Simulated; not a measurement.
## Interface layers in TaN/ZnO/TaN

What does a monolayer at the interface do to tunnelling in TaN/ZnO/TaN? Both electrodes are TaN rock salt(111); the barrier is ZnO wurtzite(0001) (whole bilayers). In the first transport cell, after relaxation, the nearest pair of electrode and barrier is Ta–O at 2.05 Å, along the normal, at the lower face and Ta–Zn at 2.91 Å, at a slant, at the upper one. Added layers are forced onto the same net, whatever their own spacing. All share a net of side 3.125 Å, which strains the lower electrode by +0.0 % and the barrier by -5.0 %, against typed lattice constants near PBE's. The first steps treat the bulk electrodes alone.

Main program and level: unnamed code; PBE DFT, plane waves, PAW files, in the first sound run; inputs show where later runs differ.

Most raw output is cut from this account.

### Step 1. Set-up

Symmetry: Fm-3m, No. 225, cubic system. The conventional cell has a = 4.420 Å, b = 4.420 Å, c = 4.420 Å, α = 90.00°, β = 90.00°, γ = 90.00°. Nearest to Ta lie 6 N at 2.21 Å. Nearest to N lie 6 Ta at 2.21 Å. Farther neighbours and most contacts between anions are not listed.

### Step 2. The strained electrode

The electrode is held to the junction's net and relaxed along the normal; its spacing is used for the ideal lead layers.

input.yaml

```yaml
crystal:
  lattice:
    - [3.125, 0.0, 0.0]
    - [-1.5625, 2.7063293868, 0.0]
    - [0.0, 0.0, 7.6563709557]
  atoms:
    - { symbol: Ta, position: [0.0, 0.0, 0.0] }
    - { symbol: "N", position: [0.3333333333, 0.6666666667, 0.1666666667] }
    - { symbol: Ta, position: [0.6666666667, 0.3333333333, 0.3333333333] }
    - { symbol: "N", position: [0.0, 0.0, 0.5] }
    - { symbol: Ta, position: [0.3333333333, 0.6666666667, 0.6666666667] }
    - { symbol: "N", position: [0.6666666667, 0.3333333333, 0.8333333333] }
kpoints:
  mp_grid: { grid: [12, 12, 4] }
scf:
  occupations: { method: fermi_dirac, width: 0.1 }
  max_iter: 150
hamiltonian:
  xc: pbe
relax:
  f_tol: 0.01
  max_steps: 40
  cell: { fix: [a, b, angles] }
```

On the command line:

```bash
dft run input.yaml --threads 8 --pin off --max-ram 24576MiB --backend cpu --events-out ev --progress --plain --runs-dir out
```

Run time: 4.5 s. Hardware: 8 threads of Arm Neoverse V2, shared host; peak memory 0.52 GiB.

Step by step:

```csv
step,energy less that of the first step (eV),largest force component (eV/Å),pressure (GPa),volume (Å³)
1,0.0000,0.0000,-0.51,64.75
2,-0.0011,0.0000,0.60,64.54
3,-0.0010,0.0000,0.27,64.60
4*,-0.0006,0.0000,0.26,64.60
```

Relaxation steps marked * repeat the geometry before them on a plane-wave basis chosen anew for their cell, so energy and pressure can jump there.

The run keeps the 36 symmetry operations that it works with, so distortions that break them were not tested.

| cell as run | before | after | change |
| --- | --- | --- | --- |
| a (Å) | 3.125 | 3.125 | -0.0 % |
| b (Å) | 3.125 | 3.125 | -0.0 % |
| c (Å) | 7.656 | 7.638 | -0.2 % |
| volume (Å³/atom) | 10.79 | 10.77 | -0.2 % |

Final coordinates:

```cif
data_structure
_symmetry_space_group_name_H-M 'P 1'
_symmetry_Int_Tables_number 1
_cell_length_a 3.1250
_cell_length_b 3.1250
_cell_length_c 7.6383
_cell_angle_alpha 90.000
_cell_angle_beta 90.000
_cell_angle_gamma 120.000
_cell_volume 64.60
loop_
_atom_site_label
_atom_site_type_symbol
_atom_site_fract_x
_atom_site_fract_y
_atom_site_fract_z
_atom_site_occupancy
Ta1 Ta 0.00000 0.00000 0.00000 1
N2 N 0.33333 0.66667 0.16667 1
Ta3 Ta 0.66667 0.33333 0.33333 1
N4 N 0.00000 0.00000 0.50000 1
Ta5 Ta 0.33333 0.66667 0.66667 1
N6 N 0.66667 0.33333 0.83333 1
```

This step gave:

```
free energy  : -30953.7976 eV
Fermi energy : 21.40 eV
pressure     : 0.2623 GPa
```

The cell shrank by 0.2 % in volume.

### Step 3. Relaxing the interfaces, 16 atoms, spin none, start network

System of this step: TaN/ZnO/TaN. The cell holds 16 atoms: 4 N, 4 Ta, 4 O and 4 Zn. Cell: a = 3.125 Å, b = 3.125 Å, c = 37.313 Å, α = 90.0°, β = 90.0°, γ = 120.0°. Vacuum lies along c.

The starting distances are typed guesses, too rough for a quantity that is exponential in distance. A short slab in vacuum serves: only the barrier and the layers next to it are taken over, and later cells can add or drop layers in the barrier's middle. The dipole correction removes the field that unlike faces would set up across the vacuum.

input.yaml

```yaml
crystal:
  lattice:
    - [3.125, 0.0, 0.0]
    - [-1.5625, 2.7063293868, 0.0]
    - [0.0, 0.0, 37.312966178]
  atoms:
    - { symbol: "N", position: [0.0, 0.0, 0.2144026814] }
    - { symbol: Ta, position: [0.33333333, 0.66666667, 0.2486015661] }
    - { symbol: "N", position: [0.66666667, 0.33333333, 0.2828004507] }
    - { symbol: Ta, position: [0.0, 0.0, 0.3169993353] }
    - { symbol: O, position: [0.0, 0.0, 0.3815881431] }
    - { symbol: Zn, position: [0.33333333, 0.66666667, 0.399231545] }
    - { symbol: O, position: [0.33333333, 0.66666667, 0.4551023178] }
    - { symbol: Zn, position: [0.0, 0.0, 0.4727457198] }
    - { symbol: O, position: [0.0, 0.0, 0.5286164926] }
    - { symbol: Zn, position: [0.33333333, 0.66666667, 0.5462598945] }
    - { symbol: O, position: [0.33333333, 0.66666667, 0.6021306673] }
    - { symbol: Zn, position: [0.0, 0.0, 0.6197740692] }
    - { symbol: Ta, position: [0.33333333, 0.66666667, 0.6830006647] }
    - { symbol: "N", position: [0.66666667, 0.33333333, 0.7171995493] }
    - { symbol: Ta, position: [0.0, 0.0, 0.7513984339] }
    - { symbol: "N", position: [0.33333333, 0.66666667, 0.7855973186] }
kpoints:
  mp_grid: { grid: [8, 8, 1] }
scf:
  occupations: { method: fermi_dirac, width: 0.1 }
  max_iter: 150
hamiltonian:
  xc: pbe
efield:
  axis: 3
  dipole_correction: true
relax:
  f_tol: 0.04
  max_steps: 60
output:
  forces: true
```

Run time: 23 s. Hardware: 8 threads; peak memory 1.3 GiB; 2.9 min of CPU time.

Relaxation path:

| step | energy less that of the first step (eV) | largest force component (eV/Å) |
| --- | --- | --- |
| 1 | 0.0000 | 4.9638 |
| 2 | -2.1247 | 1.3639 |
| 3 | -2.4930 | 0.9002 |
| 4 | -2.6456 | 0.3366 |
| 5 | -2.6530 | 0.2245 |
| 6 | -2.6570 | 0.0194 |
| 7 | -2.6570 | 0.0194 |

Forces are held to the 6 operations that the run works with; a distortion that breaks them can't arise in this run.

The atoms that moved most (Å):

| atom | dx | dy | dz | length |
| --- | --- | --- | --- | --- |
| N1 | 0.000 | 0.000 | 0.399 | 0.399 |
| N16 | 0.000 | 0.000 | -0.263 | 0.263 |
| O5 | 0.000 | 0.000 | -0.196 | 0.196 |
| O7 | 0.000 | 0.000 | -0.191 | 0.191 |
| Ta4 | 0.000 | 0.000 | 0.161 | 0.161 |
| O9 | 0.000 | 0.000 | -0.157 | 0.157 |
| O11 | 0.000 | 0.000 | -0.130 | 0.130 |
| Zn12 | 0.000 | 0.000 | 0.115 | 0.115 |

This step gave:

* free energy: -56817.4101 eV
* Fermi energy: 5.971 eV
* work function, upper face: 5.621 eV
* work function, lower face: 5.689 eV
* dipole along the normal: 0.003199 e·Å
* dipole field: 0.001834 V/Å

The largest force component on a free atom ends at 0.019 eV/Å. The work functions of the outer faces are 5.69 and 5.62 eV.

### Step 4. Transmission over a wide range of energy, inserted clean, atomic planes in the barrier 8

This step: PBE DFT, plane waves, PAW files; ballistic transmission by layer matching between semi-infinite leads.

System of this step: TaN/ZnO/TaN. The cell holds 38 atoms: 16 Ta, 14 N, 4 O and 4 Zn. Cell: a = 3.125 Å, b = 3.125 Å, c = 63.255 Å, α = 90.0°, β = 90.0°, γ = 120.0°. Regions: left electrode, 15 atoms (8 Ta and 7 N); barrier, 8 atoms (4 O and 4 Zn); right electrode, 15 atoms (8 Ta and 7 N). Vacuum lies along c.

The relaxed core is set between ideal electrode layers (this cell holds 8 atomic planes between the electrodes; where that differs from the relaxed slab, whole periods were copied in or cut out without a new relaxation), which the solver continues as semi-infinite leads. A wide energy window on a coarse mesh (12×12) shows where the Fermi level lies against the barrier's bands; the projected density of states shows how far the metals' states reach in.

input.yaml

```yaml
crystal:
  lattice:
    - [3.125, 0.0, 0.0]
    - [-1.5625, 2.7063293868, 0.0]
    - [0.0, 0.0, 63.2550400437]
  atoms:
    - { symbol: Ta, position: [0.33333333, 0.66666667, 0.1106631186] }
    - { symbol: "N", position: [0.66666667, 0.33333333, 0.1307888752] }
    - { symbol: Ta, position: [0.0, 0.0, 0.1509146319] }
    - { symbol: "N", position: [0.33333333, 0.66666667, 0.1710403885] }
    - { symbol: Ta, position: [0.66666667, 0.33333333, 0.1911661451] }
    - { symbol: "N", position: [0.0, 0.0, 0.2112919017] }
    - { symbol: Ta, position: [0.33333333, 0.66666667, 0.2314176583] }
    - { symbol: "N", position: [0.66666667, 0.33333333, 0.251543415] }
    - { symbol: Ta, position: [0.0, 0.0, 0.2716691716] }
    - { symbol: "N", position: [0.33333333, 0.66666667, 0.2917949282] }
    - { symbol: Ta, position: [0.66666667, 0.33333333, 0.3119206848] }
    - { symbol: "N", position: [0.0, 0.0, 0.3320464414] }
    - { symbol: Ta, position: [0.33333333, 0.66666667, 0.3521721981] }
    - { symbol: "N", position: [0.66666667, 0.33333333, 0.3722979547] }
    - { symbol: Ta, position: [0.0, 0.0, 0.3936090863] }
    - { symbol: O, position: [0.0, 0.0, 0.4260586919] }
    - { symbol: Zn, position: [0.33333333, 0.66666667, 0.4389624457] }
    - { symbol: O, position: [0.33333333, 0.66666667, 0.4694999821] }
    - { symbol: Zn, position: [0.0, 0.0, 0.4827334331] }
    - { symbol: O, position: [0.0, 0.0, 0.5134013799] }
    - { symbol: Zn, position: [0.33333333, 0.66666667, 0.5264888303] }
    - { symbol: O, position: [0.33333333, 0.66666667, 0.5572032757] }
    - { symbol: Zn, position: [0.0, 0.0, 0.5714768847] }
    - { symbol: Ta, position: [0.33333333, 0.66666667, 0.6075658649] }
    - { symbol: "N", position: [0.66666667, 0.33333333, 0.6277020453] }
    - { symbol: Ta, position: [0.0, 0.0, 0.6478278019] }
    - { symbol: "N", position: [0.33333333, 0.66666667, 0.6679535586] }
    - { symbol: Ta, position: [0.66666667, 0.33333333, 0.6880793152] }
    - { symbol: "N", position: [0.0, 0.0, 0.7082050718] }
    - { symbol: Ta, position: [0.33333333, 0.66666667, 0.7283308284] }
    - { symbol: "N", position: [0.66666667, 0.33333333, 0.748456585] }
    - { symbol: Ta, position: [0.0, 0.0, 0.7685823417] }
    - { symbol: "N", position: [0.33333333, 0.66666667, 0.7887080983] }
    - { symbol: Ta, position: [0.66666667, 0.33333333, 0.8088338549] }
    - { symbol: "N", position: [0.0, 0.0, 0.8289596115] }
    - { symbol: Ta, position: [0.33333333, 0.66666667, 0.8490853681] }
    - { symbol: "N", position: [0.66666667, 0.33333333, 0.8692111248] }
    - { symbol: Ta, position: [0.0, 0.0, 0.8893368814] }
kpoints:
  mp_grid: { grid: [12, 12, 1] }
scf:
  occupations: { method: fermi_dirac, width: 0.1 }
  max_iter: 150
hamiltonian:
  xc: pbe
output:
  transmission:
    kmesh: [12, 12]
    e_range: [-2.5, 2.5]
    de: 0.1
    leads: [[6, 8], [30, 32]]
  dos: { projected: true, e_range: [-6, 5], de: 0.05 }
  write_potential: true
  write_density: true
  volumetric_format: npy
```

The job ended after 2 min (8 threads; peak memory 5.5 GiB).

Numbers from this step:

- free energy: -179859.4219 eV
- Fermi energy: 14.06 eV
- level to which the leads are filled: 0 eV from the Fermi level
- transmission at the Fermi level (a spin, zone mean): 0.03203
- channels of the lower lead: 1.875
- channels of the upper lead: 1.875
- potential step in the lower lead: 15.7 meV
- potential step in the upper lead: 16.8 meV

One spin. Transmission, zone mean against energy, zero at the Fermi level:

| energy (eV) | transmission, zone mean |
| --- | --- |
| -2.50 | 0.0386 |
| -2.40 | 0.0535 |
| -2.30 | 0.0124 |
| -2.00 | 0.00910 |
| -1.80 | 0.00188 |
| -1.50 | 6.1e-4 |
| -1.30 | 4.4e-4 |
| -1.10 | 3.2e-4 |
| -0.80 | 5.8e-4 |
| -0.60 | 0.00125 |
| -0.40 | 0.00458 |
| -0.10 | 0.0158 |
| 0.00 | 0.0320 |
| 0.10 | 0.0302 |
| 0.40 | 0.0174 |
| 0.50 | 0.0380 |
| 0.60 | 0.0359 |
| 0.80 | 0.0241 |
| 1.10 | 0.0182 |
| 1.30 | 0.0619 |
| 1.50 | 0.0604 |
| 1.70 | 0.0589 |
| 1.80 | 0.0327 |
| 2.00 | 0.0646 |
| 2.10 | 0.0681 |
| 2.30 | 0.0167 |
| 2.50 | 0.0781 |

One spin. Table of open channels, zone mean by energy, zero at the Fermi level:

| energy (eV) | lower lead | upper lead |
| --- | --- | --- |
| -2.50 | 0.812 | 0.812 |
| -2.30 | 0.938 | 0.938 |
| -2.20 | 0.938 | 0.938 |
| -2.00 | 1.12 | 1.12 |
| -1.80 | 1.25 | 1.25 |
| -1.60 | 1.33 | 1.33 |
| -1.50 | 1.33 | 1.33 |
| -1.30 | 1.38 | 1.38 |
| -1.10 | 1.46 | 1.46 |
| -0.90 | 1.58 | 1.58 |
| -0.80 | 1.58 | 1.58 |
| -0.60 | 1.58 | 1.58 |
| -0.40 | 1.88 | 1.88 |
| -0.30 | 1.88 | 1.88 |
| -0.10 | 1.88 | 1.88 |
| 0.00 | 1.88 | 1.88 |
| 0.10 | 1.89 | 1.92 |
| 0.30 | 1.93 | 1.93 |
| 0.40 | 1.85 | 1.76 |
| 0.60 | 2.01 | 2.01 |
| 0.80 | 2.22 | 2.22 |
| 0.90 | 2.39 | 2.39 |
| 1.10 | 2.39 | 2.39 |
| 1.30 | 2.60 | 2.60 |
| 1.50 | 2.94 | 2.94 |
| 1.60 | 2.94 | 2.94 |
| 1.80 | 3.15 | 3.10 |
| 2.00 | 3.31 | 3.27 |
| 2.20 | 2.83 | 2.83 |
| 2.30 | 2.54 | 2.54 |
| 2.50 | 2.5 | 2.5 |

Transmission over k1 and k2. At 0.0000 eV from the Fermi level; zeros and values more than six decades under the largest are shown at that floor.

log10 of the mean of each cell; the least values stand at a floor. Values, 12 rows by 12 columns:
```
-6.1 -4.3 -4.0 -4.8 -4.8 -4.0 -4.3 -6.1 -4.1 -4.2 -4.2 -4.1
-4.2 -4.0 -3.3 -3.4 -3.8 -3.4 -3.3 -4.0 -4.2 -4.2 -6.1 -4.2
-4.2 -4.8 -3.4 -3.1 -3.4 -3.4 -3.1 -3.4 -4.8 -4.2 -4.2 -4.2
-4.2 -4.8 -3.8 -3.4 -2.8 -2.3 -2.8 -3.4 -3.8 -4.8 -4.2 -4.1
-6.1 -4.0 -3.4 -3.4 -2.3 -0.1 -0.1 -2.3 -3.4 -3.4 -4.0 -6.1
-6.1 -4.3 -3.3 -3.1 -2.8 -0.1 -0.6 -0.1 -2.8 -3.1 -3.3 -4.3
-6.1 -6.1 -4.0 -3.4 -3.4 -2.3 -0.1 -0.1 -2.3 -3.4 -3.4 -4.0
-4.2 -4.1 -4.2 -4.8 -3.8 -3.4 -2.8 -2.3 -2.8 -3.4 -3.8 -4.8
-4.2 -4.2 -4.2 -4.2 -4.8 -3.4 -3.1 -3.4 -3.4 -3.1 -3.4 -4.8
-4.2 -4.2 -6.1 -4.2 -4.2 -4.0 -3.3 -3.4 -3.8 -3.4 -3.3 -4.0
-6.1 -4.1 -4.2 -4.2 -4.1 -6.1 -4.3 -4.0 -4.8 -4.8 -4.0 -4.3
-6.1 -6.1 -4.2 -4.2 -4.2 -6.1 -6.1 -6.1 -4.2 -4.2 -4.2 -6.1
```
Columns: k1 (b1) from -0.5 to 0.417; rows upwards: k2 (b2) from -0.5 to 0.417.

Open channels of the lower lead over k1 and k2. At 0.0000 eV from the Fermi level.

Ten even steps from '0' (0.00) to '9' (3.00):
```
336666333663
363636363606
666999966666
363999993633
366999999663
333999999933
336699999966
333639999936
666666999966
360636363636
336633366663
333633333633
```
Columns: k1 (b1) from -0.5 to 0.417; rows upwards: k2 (b2) from -0.5 to 0.417.

Projected DOS an atom over height of the atomic layer and energy from the Fermi level. Layers: Ta N Ta N Ta N Ta N Ta N Ta N Ta N Ta O Zn O Zn O Zn O Zn Ta N Ta N Ta N Ta N Ta N Ta N Ta N Ta; projections on atoms miss part of the total, and the computed bands can run out at the top of the range; a column is the mean of 3 neighbouring layers, the last of those left over.

Ten even steps from '0' (0.01 states/eV) to '9' (2.99 states/eV), each cell a mean:
```
2121300112122
4232300123242
3232200123233
3121200112122
2121200112122
2111100111111
1111200111011
2110200111112
2010100001012
2010100001012
1000100100001
1010101301011
1000102300000
0000112200000
0000013200000
0000032100000
0000032100000
0000031000000
0000021100000
0000022100000
1111122111111
1111219321112
```
Columns: height of the atomic layer (Å) from 8.27 to 55.6 (not evenly spaced); rows upwards: energy from the Fermi level (eV) from -6 to 2.65.

At the Fermi level the transmission is 0.032, as a zone mean for one spin on this coarse mesh. At the Fermi level the layers of this cell's barrier hold from 0.017 to 0.11 states an eV and atom. In the worse lead the potential repeats within 17 meV, which the program lets pass.

### Step 5. Conductance, inserted clean, atomic planes in the barrier 8

The conductance needs T(E) within ten thermal energies of the Fermi level, on steps under 1.5 kT, and a finer mesh (30×30), since the current can rest on few wavevectors.

Changes to input.yaml since step 4:

```diff
@@ -53,9 +53,5 @@
   transmission:
-    kmesh: [12, 12]
-    e_range: [-2.5, 2.5]
-    de: 0.1
+    kmesh: [30, 30]
+    e_range: [-0.26, 0.27]
+    de: 0.0375
     leads: [[6, 8], [30, 32]]
-  dos: { projected: true, e_range: [-6, 5], de: 0.05 }
-  write_potential: true
-  write_density: true
-  volumetric_format: npy
```

Elapsed: 2.6 min, on 8 threads; peak memory 4.9 GiB; 17 min of CPU time.

This step gave:

```
transmission at the Fermi level (a spin, zone mean) : 0.02106
channels of the lower lead                          : 1.847
channels of the upper lead                          : 1.847
ballistic conductance of the lower lead             : 1.68e15 S/m²
ballistic conductance of the upper lead             : 1.68e15 S/m²
junction conductance                                : 1.94e13 S/m²
error estimates by source, in the log's order       : 0.3, 2.1, 21, 18.6, 3.3 %
resistance-area product beyond the leads            : 0.05106 Ω um²
```

One spin. The transmission, zone mean by energy, zero at the Fermi level:

| energy (eV) | transmission, zone mean |
| --- | --- |
| -0.260 | 0.0107 |
| -0.223 | 0.0127 |
| -0.185 | 0.0146 |
| -0.147 | 0.0165 |
| -0.110 | 0.0180 |
| -0.072 | 0.0190 |
| -0.035 | 0.0198 |
| 0.003 | 0.0211 |
| 0.040 | 0.0227 |
| 0.077 | 0.0240 |
| 0.115 | 0.0243 |
| 0.152 | 0.0240 |
| 0.190 | 0.0239 |
| 0.228 | 0.0248 |
| 0.265 | 0.0266 |

One spin. The open channels, zone mean by energy, zero at the Fermi level:

```
energy (eV)  lower lead  upper lead
     -0.260        1.83        1.81
     -0.223        1.84        1.84
     -0.185        1.87        1.87
     -0.147        1.83        1.85
     -0.110        1.88        1.88
     -0.072        1.81        1.81
     -0.035        1.83        1.81
      0.003        1.85        1.85
      0.040        1.85        1.83
      0.077        1.81        1.82
      0.115        1.82        1.80
      0.152        1.88        1.84
      0.190        1.86        1.87
      0.228        1.86        1.84
      0.265        1.87        1.86
```

Transmission over k1 and k2. At 0.0025 eV from the Fermi level; zeros and values more than six decades under the largest are shown at that floor.

log10 of the mean of each cell; the least values stand at a floor. Values, 12 rows by 16 columns:
```
-5.6 -4.3 -4.1 -4.5 -4.7 -4.8 -4.5 -4.1 -4.3 -5.6 -4.2 -4.0 -4.2 -4.1 -4.0 -4.6
-4.6 -3.9 -3.6 -3.8 -3.7 -4.0 -3.7 -3.7 -3.6 -4.0 -4.3 -4.1 -4.4 -4.8 -4.4 -4.0
-4.3 -4.6 -3.8 -3.3 -3.2 -3.5 -3.4 -3.2 -3.3 -3.6 -4.2 -4.4 -4.2 -4.4 -4.4 -4.1
-4.3 -4.9 -3.9 -3.5 -3.2 -2.9 -2.5 -2.6 -3.0 -3.3 -3.8 -4.3 -4.5 -4.2 -3.9 -3.9
-4.9 -4.2 -3.7 -3.5 -3.0 -2.1 -0.8 -0.4 -0.7 -1.8 -3.1 -3.5 -3.7 -4.3 -4.9 -6.1
-5.6 -3.9 -3.6 -3.3 -3.2 -2.2 -0.5 -0.3 -0.4 -0.5 -1.7 -3.2 -3.2 -3.7 -3.8 -5.5
-6.2 -4.9 -3.9 -3.7 -3.3 -3.1 -1.6 -0.4 -0.3 -0.3 -1.0 -2.7 -3.2 -3.4 -3.8 -4.4
-4.4 -4.0 -4.2 -4.4 -3.9 -3.7 -3.1 -2.2 -1.0 -1.0 -1.8 -2.8 -3.4 -3.7 -4.1 -4.7
-4.1 -4.2 -4.2 -4.2 -4.5 -4.3 -3.6 -3.2 -3.2 -3.0 -3.0 -3.2 -3.2 -3.5 -4.1 -4.7
-4.1 -4.2 -4.8 -4.5 -4.1 -4.4 -4.2 -3.6 -3.4 -3.4 -3.7 -3.5 -3.3 -3.6 -3.9 -4.6
-4.6 -4.0 -4.3 -4.5 -4.2 -3.9 -5.1 -4.2 -3.7 -3.9 -4.1 -4.3 -4.1 -3.9 -3.7 -4.5
-6.2 -4.7 -4.2 -4.1 -4.1 -4.0 -5.5 -6.0 -5.1 -4.7 -4.6 -4.4 -4.4 -4.4 -4.7 -5.6
```
Columns: k1 (b1) from -0.5 to 0.467; rows upwards: k2 (b2) from -0.5 to 0.467.

G = 1.9e13 S/m² (1/G = 0.0517 Ω µm²). The largest error estimate is 21 %, from the mesh across the current. In the worse lead the potential repeats within 17 meV, which the program lets pass, though it still puts 19 % of error on the junction's conductance through them. By hand, Landauer's formula with T at one energy: G = (e²/h) ΣT / A = 3.874e-5 S × 0.0421 / 8.457 Å² = 1.9e13 S/m², with T summed over both spins. The printed value averages T over the Fermi window and is 1.0 times this.

(Part 1 of 3 ends here.)

[Logs are printed without paths, hosts, clocks, repeated set-up lines and the standing remarks that a program may print on its own settings, such as how far it seeks lower states.]

[Hosts, paths, dates, database ids (printed as entryN), source tags and the programs' standing remarks are cut or masked in the printed files.]
